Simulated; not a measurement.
# Stack of Hf2CS2 MXene under blue phosphorene, shifted by a third of the diagonal in a perpendicular field, part 4 of 4

Aim: how the stack of Hf2CS2 MXene under blue phosphorene, shifted by a third of the diagonal screens a field along its normal, and what the field does to its bands. A positive field points along +c.

Plane-wave DFT, PBE-D4, built-in PAW (the session's first sound run).

So far, equivalent conductor thickness p/(ε₀AE) (Å): step 9 (response, atoms held, PBE D4) 11.8; step 12 (ions relaxed, PBE D4) 11.8; step 15 (LDA) 11.9; step 18 (PBE) 11.9.

**20. Same geometry, cutoff 500 eV, functional r2SCAN (run 2)**

Level of this step: plane-wave DFT, r2SCAN, built-in PAW.

The same run in the opposite field.

Contents of input.yaml:

```yaml
crystal:
  lattice:
    - [3.3775371245, 0.0, 0.0]
    - [-1.6887685623, 2.9250329521, 0.0]
    - [0.0, 0.0, 27.6720876112]
  atoms:
    - { symbol: S, position: [0.3333333333, 0.6666666667, 0.3252374785] }
    - { symbol: Hf, position: [0.6666666667, 0.3333333333, 0.3820586783] }
    - { symbol: C, position: [0.0, 0.0, 0.4299527989] }
    - { symbol: Hf, position: [0.3333333333, 0.6666666667, 0.476956809] }
    - { symbol: S, position: [0.6666666667, 0.3333333333, 0.5344543581] }
    - { symbol: P, position: [0.0, 0.0, 0.6310079562] }
    - { symbol: P, position: [0.6666666667, 0.3333333333, 0.6747625215] }
kpoints:
  mp_grid: { grid: [6, 6, 1] }
hamiltonian:
  xc: r2scan
scf:
  occupations: { method: fermi_dirac, width: 0.02585 }
  convergence: { dr2_threshold: 1.0e-09 }
efield:
  axis: 3
  dipole_correction: true
  ramp_position: 0.97
  ramp_width: 0.06
  amplitude: -0.1
output:
  write_potential: true
  write_density: true
  volumetric_format: npy
```

Run with:

```bash
dft run input.yaml --threads 4 --pin off --max-ram 6144MiB --backend cpu --events-out ev --progress --plain --runs-dir out
```

Numbers of over 12 decimals in the logs are rounded to 6 here.

The log of the run:

```text
[...]
Crystal: 7 atoms, lattice volume = 273.384 Å³
Basis set: ecut = 500 eV, 6953 PW (Γ), exchange–correlation on 100×100×864 points (64 copies of the dense FFT grid, shifted against one another)
Bands: 47, of which v1, the nominal top of the filled ones, is band 39 counted from 1 (38 counted from 0)
Symmetry: 6 space group operations
[...]
k-point 0: bands = [... 35 lower, 0.6106, 2.0735, 2.3054, 2.3054, 3.7340, 3.7340, 3.9524, 4.5629, ... 4 higher]
  k-point 1: bands = [... 35 lower, 0.4825, 1.0102, 1.4534, 1.8612, 3.0818, 3.9700, 4.6044, 4.8745, ... 4 higher]
  k-point 2: bands = [... 35 lower, 0.2087, 0.4897, 1.0320, 1.0792, 2.0016, 3.2706, 5.1084, 5.6243, ... 4 higher]
  k-point 6: bands = [... 35 lower, -0.6467, -0.4371, -0.4216, -0.1523, 3.7051, 5.0625, 5.0658, 5.1145, ... 4 higher]
[key lines of the parts left out:]
SCF converged after 12 iterations
Free energy (F): -35054.513542 eV
Fermi energy:    1.931224 eV
Dipole field:    D = -0.014687 V/Å  (p = -0.022190 e·Å, saw-weighted, corrected)
```

Wall time 8.9 s (4 threads of Arm Neoverse V1, shared host); peak memory 1.1 GiB.

The dipole is -0.0222 e·Å.

**21. Response at this level**

This step: plane-wave DFT, r2SCAN, built-in PAW; response to a field along the normal, atoms held.

The induced dipole is that of a conductor 11.74 Å thick.

**22. Same geometry, cutoff 420 eV, functional HSE06**

This step: plane-wave DFT, HSE06, built-in PAW.

The geometry is kept and the functional is HSE06; other changes against the main runs: SCF threshold 1.0e-10 → 1.0e-09 eV, k-mesh 18×18×1 → 6×6×1 and no dispersion term, which doesn't act on the electrons.

input.yaml: that of step 20 with these lines changed.

```diff
@@ -16,3 +16,3 @@
 hamiltonian:
-  xc: r2scan
+  xc: hse06
 scf:
@@ -25,3 +25,3 @@
   ramp_width: 0.06
-  amplitude: -0.1
+  amplitude: 0.1
 output:
```

The log of the run:

```text
[...]
Crystal: 7 atoms, lattice volume = 273.384 Å³
Basis set: ecut = 420 eV, 5385 PW (Γ)
Bands: 47, of which v1, the nominal top of the filled ones, is band 39 counted from 1 (38 counted from 0)
Symmetry: 6 space group operations
[...]
k-points: 7 of 36 (time reversal used)
[...]
k-point 0: bands = [... 35 lower, 0.4160, 1.9410, 2.0509, 2.0509, 3.8966, 3.8966, 4.1220]
  k-point 1: bands = [... 35 lower, 0.0646, 0.6576, 1.1171, 1.6972, 3.1481, 4.3861, 4.8273]
  k-point 2: bands = [... 35 lower, -0.2492, 0.0727, 0.6603, 0.8196, 1.9456, 3.6073, 5.3072]
  k-point 6: bands = [... 35 lower, -1.1724, -1.0030, -0.7632, -0.4668, 4.0756, 5.2667, 5.2796]
  guard bands above this table: 5 of the run's 47 bands. The solve was not asked for them (output.publish_guard_bands: true or output.eigenvalues: true publishes all)
[key lines of the parts left out:]
Free energy (F): -35017.919411 eV
Fermi energy:    1.818957 eV
Dipole field:    D = 0.063214 V/Å  (p = 0.095504 e·Å, saw-weighted, corrected)
```

Wall time 51 s (4 threads); peak memory 4 GiB; 3.2 min of CPU time.

The dipole is 0.0955 e·Å.

**23. Same geometry, cutoff 420 eV, functional HSE06 (run 2)**

The same run in the opposite field.

input.yaml: that of step 22 with these lines changed.

```diff
@@ -25,3 +25,3 @@
   ramp_width: 0.06
-  amplitude: 0.1
+  amplitude: -0.1
 output:
```

The log of the run:

```text
[...]
Crystal: 7 atoms, lattice volume = 273.384 Å³
Basis set: ecut = 420 eV, 5385 PW (Γ)
Bands: 47, of which v1, the nominal top of the filled ones, is band 39 counted from 1 (38 counted from 0)
Symmetry: 6 space group operations
[...]
k-points: 7 of 36 (time reversal used)
[...]
--- Band table (eV; the first three rows and the last of 7) ---
  k-point 0: bands = [... 35 lower, 0.3574, 1.8907, 2.0659, 2.0659, 3.9089, 3.9089, 4.1306]
  k-point 1: bands = [... 35 lower, 0.0769, 0.6588, 1.1325, 1.6467, 3.1607, 4.3219, 4.8399]
  k-point 2: bands = [... 35 lower, -0.2352, 0.0765, 0.6768, 0.7652, 1.9587, 3.5387, 5.3206]
  k-point 6: bands = [... 35 lower, -1.1701, -0.9585, -0.8096, -0.5227, 4.0053, 5.2755, 5.2906]
[...]
[key lines of the parts left out:]
Free energy (F): -35017.912787 eV
Fermi energy:    1.787326 eV
Dipole field:    D = -0.019280 V/Å  (p = -0.029128 e·Å, saw-weighted, corrected)
```

It took 52 s on 4 threads; peak memory 4 GiB; 3.2 min of CPU time.

The dipole is -0.0291 e·Å.

**24. The series together**

Times are for 4 threads of Arm Neoverse V1, shared host. Results by setting:

```csv
no.,functional,field,dipole along the normal (e·Å),time,memory (GiB)
1,lda,0.1 V/Å,0.1220,4.3 s,0.63
2,lda,-0.1 V/Å,-0.007757,4.3 s,0.63
3,pbe,0.1 V/Å,0.1155,4 s,0.64
4,pbe,-0.1 V/Å,-0.01386,3.8 s,0.64
5,r2scan,0.1 V/Å,0.1060,8.8 s,1.1
6,r2scan,-0.1 V/Å,-0.02219,8.9 s,1.1
7,hse06,0.1 V/Å,0.09550,51 s,4.0
8,hse06,-0.1 V/Å,-0.02913,52 s,4.0
```

**25. Response at this level**

This step: plane-wave DFT, HSE06, built-in PAW; response to a field along the normal, atoms held.

The induced dipole is that of a conductor 11.41 Å thick.

**26. The same run with other settings**

This step: plane-wave DFT, PBE-D4, built-in PAW.

A run with a changed input: it repeats the earlier run at 0.1 V/Å with efield.amplitude from 0.1 to -0.3 and efield.dipole_correction from true to false.

input.yaml, the sections that differ from step 23:

```yaml
kpoints:
  mp_grid: { grid: [18, 18, 1] }
  band_path:
    path: [[0, 0, 0], [0.5, 0, 0], [0.33333333, 0.33333333, 0], [0, 0, 0]]
    npoints: 16
hamiltonian:
  xc: pbe
  dispersion: d4
scf:
  occupations: { method: fermi_dirac, width: 0.02585 }
  convergence: { dr2_threshold: 1.0e-10 }
efield:
  axis: 3
  dipole_correction: false
  ramp_position: 0.97
  ramp_width: 0.06
  amplitude: -0.3
# crystal, output: as in step 23
```

The log of the run:

```text
[...]
Crystal: 7 atoms, lattice volume = 273.384 Å³
Basis set: ecut = 420 eV, 5385 PW (Γ)
Bands: 47, of which v1, the nominal top of the filled ones, is band 39 counted from 1 (38 counted from 0)
Symmetry: 6 space group operations
[...]
k-points: 37 of 324 (time reversal used)
[...]
SCF iter   1: F=—  HF=-35017.563691 eV  |F-HF|=—  |Δ(HF+E_count)|=         —  Δρ=1.25e-2  dr2=2.14e1  ethr=1.77e-3  p=0.068 e·Å  V_vac-E_F(+/−)=1.91/9.19 eV  ⟨swp⟩=9.7  Hψ=9111  notcnv=0  defer=5
[...]
SCF iter  13: F=-35016.968369 eV  HF=-35016.968369 eV  |F-HF|=3.64e-11  |Δ(HF+E_count)|=  2.91e-11  Δρ=1.00e-7  dr2=4.86e-11  ethr=1.00e-12  p=-0.256 e·Å  V_vac-E_F(+/−)=2.82/9.26 eV  ⟨swp⟩=15.2  Hψ=7428  notcnv=0
SCF 1 converged in 13 iterations: F = -35016.968369 eV  dr2 = 4.86e-11
[...]
SCF converged after 13 iterations
Free energy (F): -35016.968369 eV
[...]
Internal energy: -35016.963590 eV  (E = F + TS)
E sigma→0 (E₀):  -35016.965979 eV
Entropy (-TS):   -0.004779 eV (-0.683 meV/atom)
Fermi energy:    2.111375 eV
Dipole field:    D = -0.169287 V/Å  (p = -0.255761 e·Å, saw-weighted)
Work function:   not extracted (applied field tilts the vacuum); planar V_es + V_field profile in the machine report
[...]
--- Band table (eV; the first three rows and the last of 37) ---
  k-point 0: bands = [... 35 lower, 0.8926, 2.1414, 2.5466, 2.5466, 3.7317, 3.7317, 3.8462, 4.2679, ... 4 higher]
  k-point 1: bands = [... 35 lower, 1.0577, 2.1043, 2.2250, 2.3618, 3.7009, 3.9102, 4.0571, 4.4239, ... 4 higher]
  k-point 2: bands = [... 35 lower, 1.1643, 1.3720, 2.0147, 2.1431, 3.4504, 4.1194, 4.2417, 4.5071, ... 4 higher]
  k-point 36: bands = [... 35 lower, -0.3232, -0.1440, -0.0459, 0.0444, 3.5280, 4.9800, 4.9827, 5.0438, ... 4 higher]
```

The job ended after 26 s (4 threads; peak memory 0.93 GiB).

```csv
quantity,this run,earlier run,difference
dipole along the normal (e·Å),-0.2558,0.1103,-0.37
```

The applied field differs, and the slope found earlier predicts a dipole of -0.147 e·Å; this run gives -0.256 e·Å, 0.11 e·Å less.

With the dipole correction off, the periodic images add a field of their own to the typed one.

These numbers are not those of the isolated slab.

**27. Varying the input**

An input spoilt on purpose, to show how the run answers: it repeats the earlier run at 0.1 V/Å with efield.ramp_position from 0.97 to 0.453, and scf.max_iter set to 50.

input.yaml: that of step 26 with these lines changed.

```diff
@@ -24,8 +24,9 @@
   convergence: { dr2_threshold: 1.0e-10 }
+  max_iter: 50
 efield:
   axis: 3
-  dipole_correction: false
-  ramp_position: 0.97
+  dipole_correction: true
+  ramp_position: 0.453
   ramp_width: 0.06
-  amplitude: -0.3
+  amplitude: 0.1
 output:
```

The log of the run:

```text
Engine: dft, aarch64-unknown-linux-gnu
Pseudopotentials: kind: paw
Pseudopotential: S, paw, valence charge 6, recommended cutoff 420 eV (normal), S.paw
Pseudopotential: Hf, paw, valence charge 26, recommended cutoff 420 eV (normal), Hf.paw
Pseudopotential: C, paw, valence charge 4, recommended cutoff 420 eV (normal), C.paw
Pseudopotential: P, paw, valence charge 5, recommended cutoff 420 eV (normal), P.paw
Functional definition: PBE
  parameter kappa = 0.804
  parameter beta = 0.066725
  exchange = pbe_x(kappa = kappa, mu = beta*pi^2/3)
  correlation = pbe_c(beta = beta)
Crystal: 7 atoms, lattice volume = 273.384 Å³
Basis set: ecut = 420 eV, 5385 PW (Γ)
Bands: 47, of which v1, the nominal top of the filled ones, is band 39 counted from 1 (38 counted from 0)
Symmetry: 6 space group operations
Space group: P3m1 (ITA 156), of the structure as read, at distance tolerance 6.5e-5 Å
k-points: 37 of 324 (time reversal used)
Non-local potential: S, projectors of the file, l = 0: 2, l = 1: 2, l = 2: 2
Non-local potential: Hf, projectors of the file, l = 0: 3, l = 1: 2, l = 2: 2, l = 3: 3
Non-local potential: C, projectors of the file, l = 0: 2, l = 1: 2, l = 2: 1
Non-local potential: P, projectors of the file, l = 0: 2, l = 1: 2, l = 2: 2
PAW form: soft (Blöchl's): semilocal exchange-correlation on the pseudo side does not see the compensation charge
PAW one-centre angular grid: S, 110 points (default); XC on 64 Gauss nodes
PAW one-centre angular grid: Hf, 590 points (default); XC on 64 Gauss nodes
PAW one-centre angular grid: C, 110 points (default); XC on 64 Gauss nodes
PAW one-centre angular grid: P, 110 points (default); XC on 64 Gauss nodes
Initial density: superposition of atomic densities (neutral atoms: chi_scale 0, normalization atom, screened), built separately for each of the 2 bonded fragments (scf.initial_density.interfragment_charge_transfer: auto; true builds it for the cell as a whole; a typed value also counts as a typed key of the start: scf.initial_density.chi_scale says what that changes, if anything)
Initial wavefunctions: pseudopotential atomic-orbital guess
Functional: x = pbe(κ = 0.804, μ = 0.219515), c = pbe(β = 0.066725)
Error: efield: ion 3 (Hf) at fractional coordinate 0.4770 along the field axis lies inside the sawtooth ramp with 2 of the planes that the density is read on at each end, [0.4426, 0.5234] — the ramp must sit in vacuum (an ion there feels the fictitious reversed slope); set or move the ramp (efield.ramp_position / ramp_width) or move the geometry
```

Wall time 0.33 s (4 threads); peak memory 0.45 GiB.

The program refused the input before any cycle.

The program's message: “Error: efield: ion 3 (Hf) at fractional coordinate 0.4770 along the field axis lies inside the sawtooth ramp with 2 of the planes that the density is read on at each end, [0.4426, 0.5234] — the ramp m …”

The fault put into the input: the ramp among the atoms.

**28. Outcome**

| Item | Value |
| --- | --- |
| gap without field | none |
| work function, upper face | 5.22 eV |
| step between the vacuum levels | -0.845 eV |
| equivalent conductor thickness, atoms held | 11.8 Å |
| equivalent conductor thickness, atoms relaxed | 11.8 Å |
| equivalent conductor thickness, LDA | 11.9 Å |
| equivalent conductor thickness, PBE | 11.9 Å |
| equivalent conductor thickness, r2SCAN | 11.7 Å |
| equivalent conductor thickness, HSE06 | 11.4 Å |

In words: The induced dipole equals that of a perfect conductor 11.77 Å thick, while the outer atoms lie 9.67 Å apart. The two faces differ: the vacuum level above lies 0.84 eV lower than the one below. Across the functionals the thickness runs from 11.41 to 11.88 Å; those runs use a coarser k-mesh, so they are to be compared with each other. There is no gap over 0.03 eV, with or without the field. The main runs have no spin polarisation; a magnetic state could lie lower and would change these results. Spin-orbit coupling is left out, which matters for the bands of elements this heavy. The MXene's terminations sit over the metal atoms of its far layer; the site over carbon or nitrogen, which some compounds prefer, was not run.

[Logs are printed without paths, hosts, clocks, repeated set-up lines and the standing remarks that a program may print on its own settings, such as how far it seeks lower states.]

[Hosts, paths, dates, database ids (printed as entryN), source tags and the programs' standing remarks are cut or masked in the printed files.]

[Maps of the electrostatic potential energy from the program leave out the sawtooth potential of an applied field or a dipole correction, so their vacuum need not be flat; planar profiles and work functions include it.]
